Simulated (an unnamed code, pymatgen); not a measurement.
## What cell gives these lines?

The list is the powder pattern of one crystalline phase, taken with Cu Kα (mean) X-rays, λ = 1.54184 Å. Its formula is Mg4Cu3Pb.

The pattern is calculated, not measured: kinematic powder X-ray diffraction, neutral independent atoms without anomalous dispersion, Lorentz-polarisation factor of an unpolarised beam without monochromator (pymatgen; no thermal factor). Listed are lines of intensity 1 or more between 10° and 70°.

2θ in degrees (relative intensity): 18.729 (38), 19.312 (18), 25.745 (25), 27.443 (42), 32.385 (10), 33.434 (19), 37.982 (100), 39.201 (46), 41.538 (5.5), 43.782 (4.8), 44.056 (4.7), 47.494 (19), 50.507 (6.5), 51.728 (6.1), 52.450 (5.8), 52.919 (9.4), 56.642 (15), 56.861 (2.3), 58.436 (2.2), 60.204 (4.0), 60.633 (9.0), 63.218 (8.0), 64.066 (7.6), 65.737 (3.1), 66.776 (1.5), 67.798 (17), 69.423 (1.4)

**Task.** Index the lines, give the cell and say what the absences tell of the space group.

A cell with tetragonal axes accounts for every line: 1/d² = (h² + k²)/a² + l²/c². Least squares over the listed lines gives 1/a² = 0.023669 and 1/c² = 0.020878 Å⁻².

```
2θ (°)  1/d² obs  hkl  1/d² calc
18.729   0.04455  101    0.04455
19.312   0.04734  110    0.04734
25.745   0.08351  002    0.08351
27.443   0.09467  200    0.09467
32.385   0.13085  112    0.13085
33.434   0.13922  211    0.13922
37.982   0.17818  202    0.17819
39.201   0.18935  220    0.18935
41.538   0.21157  103    0.21157
43.782   0.23390  301    0.23390
44.056   0.23669  310    0.23669
47.494   0.27286  222    0.27286
50.507   0.30625  213    0.30624
51.728   0.32020  312    0.32020
52.450   0.32857  321    0.32857
52.919   0.33404  004    0.33405
56.642   0.37870  400    0.37870
56.861   0.38139  114    0.38138
58.436   0.40092  303    0.40092
60.204   0.42325  411    0.42325
60.633   0.42873  204    0.42872
63.218   0.46221  402    0.46221
64.066   0.47337  420    0.47337
65.737   0.49559  323    0.49559
66.776   0.50955  332    0.50955
67.798   0.52340  224    0.52340
69.423   0.54561  105    0.54562
```

Cell: a = 6.5000 Å, c = 6.9208 Å; volume 292.4 Å³.

All indices obey h+k+l=2n, so the lattice is body-centred (I). The space group sets no further condition on zones or rows. Absences alone leave I4, I-4, I4/m, I422, I4mm, I-4m2, I-42m and I4/mmm; intensities must choose among them.

In the model, 2 formula units of Mg4Cu3Pb fill the cell, 18.3 Å³ a site, density 5.62 g/cm³.

Structure used (Mg₄Cu₃Pb, I4/mmm (no. 139)):

```csv
site,atom,x,y,z
2a,Pb,0,0,0
2b,Cu,0,0,1/2
4c,Cu,1/2,0,0
8f,Mg,1/4,3/4,1/4
```

The structure is made up (other elements in a known structure type) and was relaxed with DFT (PBE) in that symmetry; it need not be stable.

What the underlying runs cost (Mg4Cu3Pb), all on 4 threads of Arm Neoverse V1, shared host:

| program | run | level | atoms | k-mesh | cutoff | wall time |
| --- | --- | --- | --- | --- | --- | --- |
| pymatgen | X-ray powder pattern | – | – | – | – | 1.5 s |
| unnamed code | cell relaxation | PBE, spin-polarised | 8 | 6×6×6 | 420 eV | 72 s |

[Logs are printed without paths, hosts, clocks, repeated set-up lines and the standing remarks that a program may print on its own settings, such as how far it seeks lower states.]

[A formula made up here can match a known compound.]
